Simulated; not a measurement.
# Simulated STM of Ag(111)-c(4x2)-Na, fcc site, part 2 of 3

Wanted: filled- and empty-state images of Ag(111)-c(4x2)-Na, fcc site.

Plane-wave DFT, PBE, built-in PAW (the session's first sound run).

So far, work function, upper face (eV): step 2 (relaxation) 1.94.

### 3. Band densities for the images

This step: plane-wave DFT, PBE, built-in PAW; Tersoff-Hamann images.

In the Tersoff-Hamann model the current follows the density of the states between the Fermi level and the bias, at the tip's place. That density is a faint tail, so the mesh is dense, empty bands are added and converged tightly, and narrow windows give the spectrum.

The input, input.yaml:

```yaml
crystal:
  lattice:
    - [5.7841334701, 0.0, 0.0]
    - [0.0, 5.009206524, 0.0]
    - [0.0, 0.0, 26.7805609316]
  atoms:
    - { symbol: Ag, position: [0.0, 0.0, 0.3173943974] }
    - { symbol: Ag, position: [0.25, 0.5, 0.3173943974] }
    - { symbol: Ag, position: [0.5, 0.0, 0.3173943974] }
    - { symbol: Ag, position: [0.75, 0.5, 0.3173943974] }
    - { symbol: Ag, position: [0.0, 0.66666667, 0.4055688986] }
    - { symbol: Ag, position: [0.25, 0.16666667, 0.4055688986] }
    - { symbol: Ag, position: [0.5, 0.66666667, 0.4055688986] }
    - { symbol: Ag, position: [0.75, 0.16666667, 0.4055688986] }
    - { symbol: Ag, position: [-0.0007491985, 0.3375305958, 0.4955102468] }
    - { symbol: Ag, position: [0.25, 0.8368539624, 0.494628171] }
    - { symbol: Ag, position: [0.5007491985, 0.3375305958, 0.4955102468] }
    - { symbol: Ag, position: [0.75, 0.8350095892, 0.4955007094] }
    - { symbol: Ag, position: [-0.0018802682, 0.0035842113, 0.5851545311] }
    - { symbol: Ag, position: [0.25, 0.5103895536, 0.586075521] }
    - { symbol: Ag, position: [0.5018802682, 0.0035842113, 0.5851545311] }
    - { symbol: Ag, position: [0.75, 0.5024068544, 0.5891618057] }
    - { symbol: Na, position: [0.25, 0.1681045278, 0.6757058146] }
kpoints:
  mp_grid: { grid: [10, 12, 1] }
hamiltonian:
  xc: pbe
scf:
  occupations: { method: fermi_dirac, width: 0.05 }
  convergence: { dr2_threshold: 1.0e-09 }
  n_extra_bands: 33
efield:
  axis: 3
  dipole_correction: true
  ramp_position: 0.97
  ramp_width: 0.06
output:
  band_densities:
    - { e_range: [-0.2, 0] }
    - { e_range: [-0.7, 0] }
    - { e_range: [-1.5, 0] }
    - { e_range: [0, 0.2] }
    - { e_range: [0, 0.7] }
    - { e_range: [0, 1.5] }
    - { e_range: [-2.0, -1.8] }
    - { e_range: [-1.8, -1.6] }
    - { e_range: [-1.6, -1.4] }
    - { e_range: [-1.4, -1.2] }
    - { e_range: [-1.2, -1.0] }
    - { e_range: [-1.0, -0.8] }
    - { e_range: [-0.8, -0.6] }
    - { e_range: [-0.6, -0.4] }
    - { e_range: [-0.4, -0.2] }
    - { e_range: [0.2, 0.4] }
    - { e_range: [0.4, 0.6] }
    - { e_range: [0.6, 0.8] }
    - { e_range: [0.8, 1.0] }
    - { e_range: [1.0, 1.2] }
    - { e_range: [1.2, 1.4] }
    - { e_range: [1.4, 1.6] }
    - { e_range: [1.6, 1.8] }
    - { e_range: [1.8, 2.0] }
  band_residual_tolerance: 0.0001
  dos: { projected: true, e_range: [-5, 4] }
  write_potential: true
  write_density: true
  volumetric_format: npy
```

Launch:

```sh
> dft run input.yaml --threads 4 --pin off --max-ram 12288MiB --backend cpu --events-out ev --progress --plain --runs-dir out
```

Numbers of over 12 decimals in the logs are rounded to 6 here.

What it wrote:

```text
[...]
Crystal: 17 atoms, lattice volume = 775.938 Å³
Basis set: ecut = 420 eV, 15211 PW (Γ)
Bands: 190, of which v1, the nominal top of the filled ones, is band 157 counted from 1 (156 counted from 0)
Symmetry: 2 space group operations
[...]
k-points: 42 of 120 (time reversal used)
[...]
SCF iter   1: F=—  HF=-122933.005918 eV  |F-HF|=—  |Δ(HF+E_count)|=         —  Δρ=1.37e-3  dr2=3.87e-1  ethr=1.77e-3  p=0.353 e·Å  D=8.22e-2 V/Å  ΔV_dip=-2.20 eV  dr2_dipole=1.88e-1  V_vac-E_F(+/−)=2.15/4.35 eV  ⟨swp⟩=6.2  Hψ=30907  notcnv=0  defer=584
[...]
SCF iter  10: F=-122933.003444 eV  HF=-122933.003444 eV  |F-HF|=6.40e-10  |Δ(HF+E_count)|=   2.42e-9  Δρ=2.30e-7  dr2=6.19e-10  ethr=1.00e-12  p=0.403 e·Å  D=9.40e-2 V/Å  ΔV_dip=-2.52 eV  dr2_dipole=5.81e-11  V_vac-E_F(+/−)=1.95/4.46 eV  ⟨swp⟩=17.9  Hψ=35661  notcnv=0
SCF 1 converged in 10 iterations: F = -122933.003444 eV  dr2 = 6.19e-10
[...]
SCF converged after 10 iterations
Free energy (F): -122933.003444 eV
[...]
Internal energy: -122932.959208 eV  (E = F + TS)
E sigma→0 (E₀):  -122932.981326 eV
Entropy (-TS):   -0.044235 eV (-2.602 meV/atom)
Fermi energy:    4.280532 eV
Dipole field:    D = 0.093980 V/Å  (p = 0.402996 e·Å, saw-weighted, corrected)
Work function:   Φ+ = 1.9462 eV   Φ− = 4.4630 eV
[...]
--- Band table (eV; the first three rows and the last of 42) ---
  k-point 0: bands = [... 153 lower, 3.9725, 4.0473, 4.4011, 4.6865, 4.6873, 5.0827, 5.1330, 5.6239, ... 29 higher]
  k-point 1: bands = [... 153 lower, 3.9768, 3.9816, 4.1344, 4.5465, 4.6915, 4.6923, 5.1386, 5.5241, ... 29 higher]
  k-point 2: bands = [... 153 lower, 3.6675, 4.0085, 4.0131, 4.3734, 4.7080, 4.7135, 5.0064, 5.3034, ... 29 higher]
  k-point 41: bands = [... 153 lower, 2.3706, 2.3711, 2.4014, 3.7317, 3.7816, 3.8237, 3.8798, 5.5971, ... 29 higher]
--- Band densities, each state counted as filled ---
  window                                       electrons  max residual (eV)  cut levels
  e_range: [-0.2, 0]                            1.083333             3.0e-6           0
  e_range: [-0.7, 0]                            3.466667             3.0e-6           0
  e_range: [-1.5, 0]                            6.866667             3.0e-6           0
  e_range: [0, 0.2]                             0.933333             4.3e-5           0
  e_range: [0, 0.7]                             3.666667             4.8e-5           0
  e_range: [0, 1.5]                             8.766667             4.8e-5           0
  e_range: [-2, -1.8]                           0.666667             1.0e-6           0
  e_range: [-1.8, -1.6]                         0.550000             1.2e-6           0
  e_range: [-1.6, -1.4]                         0.900000             1.1e-6           0
  e_range: [-1.4, -1.2]                         1.033333             1.1e-6           0
  e_range: [-1.2, -1]                           0.666667             1.3e-6           0
  e_range: [-1, -0.8]                           0.900000             1.2e-6           0
  e_range: [-0.8, -0.6]                         0.766667             1.8e-6           0
  e_range: [-0.6, -0.4]                         0.966667             1.8e-6           0
  e_range: [-0.4, -0.2]                         0.983333             1.9e-6           0
  e_range: [0.2, 0.4]                           0.916667             4.8e-5           0
  e_range: [0.4, 0.6]                           1.316667             4.8e-5           0
  e_range: [0.6, 0.8]                           1.200000             4.7e-5           0
  e_range: [0.8, 1]                             1.333333             4.5e-5           0
  e_range: [1, 1.2]                             1.150000             4.8e-5           0
  e_range: [1.2, 1.4]                           1.266667             3.8e-5           0
  e_range: [1.4, 1.6]                           1.400000             3.2e-5           0
  e_range: [1.6, 1.8]                           1.300000             2.9e-5           0
  e_range: [1.8, 2]                             1.216667             3.0e-5           0
```

It took 2.8 min on 4 threads of Intel Xeon Platinum 8488C (Sapphire Rapids), shared host; peak memory 7.2 GiB.

This step gave:

- energy at zero smearing: -122932.9813 eV
- work function, upper face: 1.946 eV
- work function, lower face: 4.463 eV
- dipole along the normal: 0.4030 e·Å
- decay constant at -0.2 V: 0.6798 Å⁻¹
- decay constant at -0.7 V: 0.7152 Å⁻¹
- decay constant at -1.5 V: 0.7448 Å⁻¹
- decay constant at +0.2 V: 0.5964 Å⁻¹
- decay constant at +0.7 V: 0.5890 Å⁻¹
- step between the vacuum levels: -2.517 eV

Tip height over the top atom over a1 and a2. Constant current at the density 1.797e-04 e/Å^3, sample bias +0.2 V.

Ten even steps from '_' (2.38 Å) to '@' (3.37 Å):
```
**####%%%%%%%%%%####**++==--::::::--==++
++**####%%%%%%####**++==--::......::--==
++****##########****++==::..........::==
==++****######****++==--::..______..::--
==++++****##****++++==--::..______..::--
==++++**********++++==--..__________..--
==++******##******++==--::..______..::--
==++****######****++==--::..______..::--
++****##########****++==--::......::--==
++**####%%%%%%####**++==--::::..::::--==
**####%%%%%%%%%%####**++==--::::::--==++
**##%%%%@@@@@@%%%%##**++==----::----==++
##%%%%@@@@@@@@@@%%%%##**++==------==++**
##%%@@@@@@@@@@@@@@%%##**++==------==++**
##%%@@@@@@@@@@@@@@%%##**++==------==++**
##%%%%@@@@@@@@@@%%%%##**++==------==++**
##%%%%@@@@@@@@@@%%%%##**++==------==++**
**##%%%%@@@@@@%%%%##**++==----::----==++
```
Columns: a1 from 0 to 0.95; rows upwards: a2 from 0 to 0.944.

Tip height over the top atom over a1 and a2. Constant current at the density 8.833e-04 e/Å^3, sample bias +0.7 V.

Ten even steps from '0' (1.97 Å) to '9' (3.46 Å):
```
67889998876543222345
67788888776543212345
66788888766432111234
56778887765431000134
56677777665421000124
56677777665421000124
56777777765421000124
56778887765432101234
66788888766432111234
67888888876543212345
67889998876543222345
78899999887654323456
78999999987654333456
78999999987654333456
78999999987654333456
78999999987654333456
78899999887654333456
78899999887654323456
```
Columns: a1 from 0 to 0.95; rows upwards: a2 from 0 to 0.944.

Tip height over the top atom over a1 and a2. Constant current at the density 2.244e-04 e/Å^3, sample bias -0.7 V.

Ten even steps from '_' (2.23 Å) to '@' (3.41 Å):
```
**##%%%%%%@@%%%%%%##**++==--::..::--==++
****##%%%%%%%%%%##****==--::......::--==
++**####%%%%%%####**++==--::..__..::--==
++****##########****++--::..______..::--
==++**##########**++==--::..______..::--
==++**##########**++==--::..______..::--
==++**##########**++==--::..______..::--
++****##########****++==::..______..::==
++**####%%%%%%####**++==--::......::--==
**####%%%%%%%%%%####**==--::......::--==
**##%%%%@@@@@@%%%%##**++==--::::::--==++
**##%%@@@@@@@@@@%%##**++==--::::::--==++
##%%%%@@@@@@@@@@%%%%##**++----::----++**
##%%@@@@@@@@@@@@@@%%##**++==------==++**
##%%@@@@@@@@@@@@@@%%##**++==------==++**
##%%@@@@@@@@@@@@@@%%##**++==------==++**
##%%%%@@@@@@@@@@%%%%##**++----::----++**
**##%%@@@@@@@@@@%%##**++==--::::::--==++
```
Columns: a1 from 0 to 0.95; rows upwards: a2 from 0 to 0.944.

Tip height over the top atom over a1 and a2. Constant current at the density 3.181e-04 e/Å^3, sample bias -1.5 V.

Ten even steps from '0' (2.34 Å) to '9' (3.38 Å):
```
67888988876542212245
56788888765432111234
56777877765431101134
45677777654321000123
45667776654321000123
45667776654321000123
45667776654321000123
45677777654321000123
56778887765432101234
56788888765432111234
67888988876543212345
67899999876543222345
78899999887643323346
78899999887654323456
78999999987654333456
78899999887653323356
78899999887543222345
67889998876543222345
```
Columns: a1 from 0 to 0.95; rows upwards: a2 from 0 to 0.944.

Density over a1 and a2. Constant height 5 Å over the top atom, sample bias +0.7 V.

Ten even steps from '_' (0.60 × 1e-4 e/Å³) to '@' (1.11 × 1e-4 e/Å³):
```
==++**##%%%%%%##**++==--::....__....::--
==++**####%%####**++==--::..______..::--
--++****######****++--::....______....::
--==++**######**++==--::..__________..::
--==++**********++==--::..__________..::
--==++**********++==--::..__________..::
--==++****##****++==--::..__________..::
--==++**######**++==--::..__________..::
--++****######****++--::....______....::
==++**##%%%%%%##**++==--::..______..::--
==++####%%%%%%####++==--::....__....::--
++**##%%@@@@@@%%##**++--::..........::--
++**##%%@@@@@@%%##**++==::::......::::==
++**%%@@@@@@@@@@%%**++==--::......::--==
++**%%@@@@@@@@@@%%**++==--::......::--==
++**%%@@@@@@@@@@%%**++==--::......::--==
++**##%%@@@@@@%%##**++==::::......::::==
++**##%%%%@@%%%%##**++--::..........::--
```
Columns: a1 from 0 to 0.95; rows upwards: a2 from 0 to 0.944.

Local density of states 4 A over the top atom against energy, zero at the Fermi level; values in e/(Å³ eV):

```
energy (eV)  mean over the cell  over Na (atom 17)
      -1.90              1.6e-6             2.8e-6
      -1.70              2.9e-6             4.8e-6
      -1.50              1.7e-5             2.5e-5
      -1.30              1.8e-5             2.6e-5
      -1.10              2.0e-5             2.9e-5
      -0.90              3.1e-5             5.0e-5
      -0.70              2.6e-5             3.9e-5
      -0.50              4.4e-5             7.2e-5
      -0.30              3.6e-5             5.8e-5
      -0.10              1.8e-4             2.9e-4
       0.10              2.9e-4             3.9e-4
       0.30              1.8e-4             2.9e-4
       0.50              5.4e-4             8.3e-4
       0.70              4.4e-4             7.0e-4
       0.90             0.00302            0.00416
       1.10             0.00345            0.00498
       1.30             0.00441            0.00647
       1.50             0.00248            0.00398
       1.70             0.00291            0.00499
       1.90             0.00295            0.00451
```

States from 0 to 0.7 eV. Planar mean of the window's density against height over the top atom:

```
height over the top atom (Å)  planar mean of the window's density (e/Å³)
                        1.50                                     0.00348
                        1.75                                     0.00291
                        2.00                                     0.00237
                        2.25                                     0.00189
                        2.50                                     0.00148
                        2.75                                     0.00115
                        3.00                                      8.8e-4
                        3.25                                      6.7e-4
                        3.50                                      5.1e-4
                        3.75                                      3.8e-4
                        4.00                                      2.9e-4
                        4.25                                      2.1e-4
                        4.50                                      1.6e-4
                        4.75                                      1.1e-4
                        5.00                                      8.3e-5
                        5.25                                      6.1e-5
                        5.50                                      4.4e-5
                        5.75                                      3.1e-5
                        6.00                                      2.2e-5
                        6.25                                      1.6e-5
                        6.50                                      1.1e-5
                        6.75                                      8.0e-6
                        7.00                                      5.6e-6
```

Projected DOS per atom over height of the atomic layer and energy from the Fermi level. Layers: Ag4 Ag4 Ag4 Ag4 Na from below.

Values in states/eV, 22 rows by 5 columns, each cell a mean:
```
0.05 0.06 0.10 0.21 0.05
0.05 0.06 0.06 0.04 0.04
0.08 0.07 0.07 0.07 0.07
0.10 0.11 0.10 0.08 0.13
0.12 0.14 0.12 0.10 0.16
0.18 0.18 0.17 0.17 0.45
0.15 0.17 0.16 0.16 0.55
0.20 0.19 0.20 0.20 0.71
0.25 0.22 0.21 0.24 0.52
0.21 0.17 0.17 0.19 0.37
0.26 0.25 0.24 0.25 0.38
0.24 0.20 0.20 0.23 0.27
0.22 0.20 0.21 0.21 0.28
0.25 0.21 0.22 0.26 0.19
0.23 0.21 0.22 0.24 0.09
0.20 0.17 0.17 0.20 0.06
1.40 1.26 1.22 1.08 0.07
4.03 3.81 3.70 3.40 0.06
4.02 2.59 3.01 4.16 0.06
3.82 2.38 2.74 4.17 0.07
3.89 3.58 3.47 3.92 0.03
2.51 2.94 2.97 2.82 0.02
```
Columns: height of the atomic layer (Å) from 8.5 to 18.1; rows upwards: energy from the Fermi level (eV) from -4.97 to 3.92.

Band density in the cb plane at fractional x = 0.250, with atoms of Ag and Na within 0.2 Å of it.

Ten steps, logarithmic in the rise over the least value, from '0' (0.00 × 1e-2 Å⁻³) to '9' (2.00 × 1e-2 Å⁻³), each cell a mean:
```
65555555555676665555666655555443211000000000
55555555556898766555566655554433211000000000
55555555556898766555565555554432211000000000
55555555555566565555666555544332211000000000
54455555555545555567666655544332211000000000
86455555544555555689766665554432211000000000
86455555544555555689856666554433211000000000
65455555555555655577766665555443211000000000
55555555555556655555566654455543221000000000
55566876655555555555566545545543321100000000
55678998755555555555566557735543321100000000
55567887655555555555666545535543321100000000
65555555555545555555666654455543221000000000
```
Columns run along c (16.0 Å, from fractional 0.33 to 0.93 of the cell), rows up along b (5.0 Å). Atoms in or near the plane, at fractional coordinates: Ag at (0.41, 0.17), Ag at (0.49, 0.84), Ag at (0.59, 0.51), Na at (0.68, 0.17).

Band density in the cb plane at fractional x = 0.250, with atoms of Ag and Na within 0.2 Å of it.

Values in units of 1e-2 Å⁻³, 7 rows by 16 columns, each cell a mean:
```
0.8 0.8 0.8 0.9 3.6 1.2 0.9 1.0 0.8 0.5 0.3 0.1 0.0 0.0 0.0 0.0
0.8 0.8 0.9 0.9 3.6 1.2 0.9 1.0 0.8 0.5 0.3 0.1 0.0 0.0 0.0 0.0
0.9 0.8 0.9 0.7 0.9 0.9 1.5 1.7 0.9 0.5 0.2 0.1 0.0 0.0 0.0 0.0
1.8 0.7 0.8 0.7 0.9 0.8 2.5 2.8 1.1 0.6 0.3 0.1 0.0 0.0 0.0 0.0
0.8 0.9 1.1 0.8 0.9 0.8 1.0 1.1 0.9 0.4 0.4 0.1 0.0 0.0 0.0 0.0
0.8 2.3 4.3 0.9 0.9 0.8 0.8 1.0 0.6 0.9 0.3 0.2 0.0 0.0 0.0 0.0
0.8 1.3 2.0 0.8 0.8 0.8 0.9 1.0 0.7 0.4 0.4 0.2 0.0 0.0 0.0 0.0
```
Columns run along c (16.0 Å, from fractional 0.33 to 0.93 of the cell), rows up along b (5.0 Å). Atoms in or near the plane, at fractional coordinates: Ag at (0.41, 0.17), Ag at (0.49, 0.84), Ag at (0.59, 0.51), Na at (0.68, 0.17).

Band density in the cb plane at fractional x = 0.250, with atoms of Ag and Na within 0.2 Å of it.

Values in units of 1e-2 Å⁻³, 7 rows by 16 columns, each cell a mean:
```
1.5 1.4 1.6 1.9 7.8 2.4 1.7 2.0 1.7 1.0 0.5 0.2 0.0 0.0 0.0 0.0
1.5 1.4 1.6 1.9 8.0 2.4 1.8 2.1 1.6 0.9 0.4 0.1 0.0 0.0 0.0 0.0
1.8 1.4 1.6 1.4 1.8 1.7 3.1 3.6 1.9 0.9 0.4 0.1 0.0 0.0 0.0 0.0
3.8 1.3 1.6 1.3 1.7 1.5 5.3 6.0 2.2 1.1 0.5 0.2 0.0 0.0 0.0 0.0
1.5 1.7 2.2 1.5 1.7 1.6 2.0 2.4 1.9 0.7 0.6 0.2 0.1 0.0 0.0 0.0
1.5 4.6 9.0 1.7 1.7 1.5 1.5 2.1 1.3 1.6 0.5 0.3 0.1 0.0 0.0 0.0
1.6 2.6 4.3 1.6 1.7 1.6 1.6 2.1 1.5 0.7 0.6 0.2 0.1 0.0 0.0 0.0
```
Columns run along c (16.0 Å, from fractional 0.33 to 0.93 of the cell), rows up along b (5.0 Å). Atoms in or near the plane, at fractional coordinates: Ag at (0.41, 0.17), Ag at (0.49, 0.84), Ag at (0.59, 0.51), Na at (0.68, 0.17).

By hand: a state at energy E under a flat barrier decays with κ = 0.512 √(barrier in eV) Å⁻¹. For the window at +0.2 V the mean barrier is 1.95 − (+0.10) = 1.85 eV, so κ = 0.70 Å⁻¹ for states at the zone centre; the fit gives 0.60 Å⁻¹. It is smaller, as where the barrier has not reached its full height so near the surface.

Over the biases and setpoints the corrugation runs from 0.30 to 1.5 Å.

(Continued in part 3 of 3.)

[Logs are printed without paths, hosts, clocks, repeated set-up lines and the standing remarks that a program may print on its own settings, such as how far it seeks lower states.]

[Hosts, paths, dates, database ids (printed as entryN), source tags and the programs' standing remarks are cut or masked in the printed files.]
